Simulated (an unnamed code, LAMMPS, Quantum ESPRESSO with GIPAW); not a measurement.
# From local structure to NMR parameters in Ge5Ca3K6O16

The model is a germanate glass of 30 atoms, Ge5Ca3K6O16, relaxed by DFT.

| atom | surroundings | mean bond (Å) |
| --- | --- | --- |
| K9 | K[4] | 2.669 |
| K10 | K[5] | 2.721 |
| K11 | K[6] | 2.703 |
| K12 | K[6] | 2.892 |
| K13 | K[5] | 2.801 |
| K14 | K[6] | 2.752 |

**Question.** What NMR parameters does DFT with PBE give for these sites (GIPAW shieldings, PAW field gradients)?

σ_iso holds no macroscopic shape term. C_Q is for 39K.

| atom | σ_iso (ppm) | span (ppm) | C_Q (MHz) | η_Q |
| --- | --- | --- | --- | --- |
| K9 | 1137.4 | 90.7 | 6.87 | 0.65 |
| K10 | 1138.7 | 92.5 | 6.02 | 0.18 |
| K11 | 1102.1 | 77.0 | 5.98 | 0.37 |
| K12 | 1156.1 | 93.0 | 6.17 | 0.86 |
| K13 | 1123.2 | 130.0 | 5.05 | 0.81 |
| K14 | 1134.6 | 45.9 | -2.43 | 0.98 |

The 39K classes overlap, and bond length explains only part of their spread (correlation with the shift (read from the shieldings) -0.52 over 6 atoms). A cell this small, quenched at 20 K/ps, samples local units but gives no reliable shares of them. Strain and the lack of motion tend to raise the couplings of tetrahedral and modifier sites above measured ones. The response used a single k-point, (¼, ¼, ¼). In tests on three oxide cells of about 25 atoms that left errors of 1 to 3.5 ppm on Si and Al, under 1 ppm on B, Li and H and 5 to 12 ppm on O (r.m.s., against a shifted 2×2×2 mesh); other nuclei were not tested. Spans missed by up to 10 ppm on Si and Al and by tens of ppm on O, so none are given for anions.

Source: calculation with the unnamed code and Quantum ESPRESSO with GIPAW.

Measured cost of this study's runs, whether or not they are used above (PBE, K6Ca3Ge5O16, 30 atoms), on shared hosts:

| program | run | k-mesh | cutoff | hardware | wall time |
| --- | --- | --- | --- | --- | --- |
| unnamed code | SCF and fields at the nuclei | 2×2×2 | 420 eV | 4 threads of Arm Neoverse V2 | 18 s |

Each time is that of one step. Some steps read the files of earlier runs, which need not all be listed here.

[Hosts, paths, dates, database ids (printed as entryN), source tags and the programs' standing remarks are cut or masked in the printed files.]

[Where a shifted k mesh is named, it is that of the shielding runs; field gradients and relaxations by the unnamed code can have run on the unshifted mesh.]

[This study's Quantum ESPRESSO runs used a patched development version (8.0dev).]
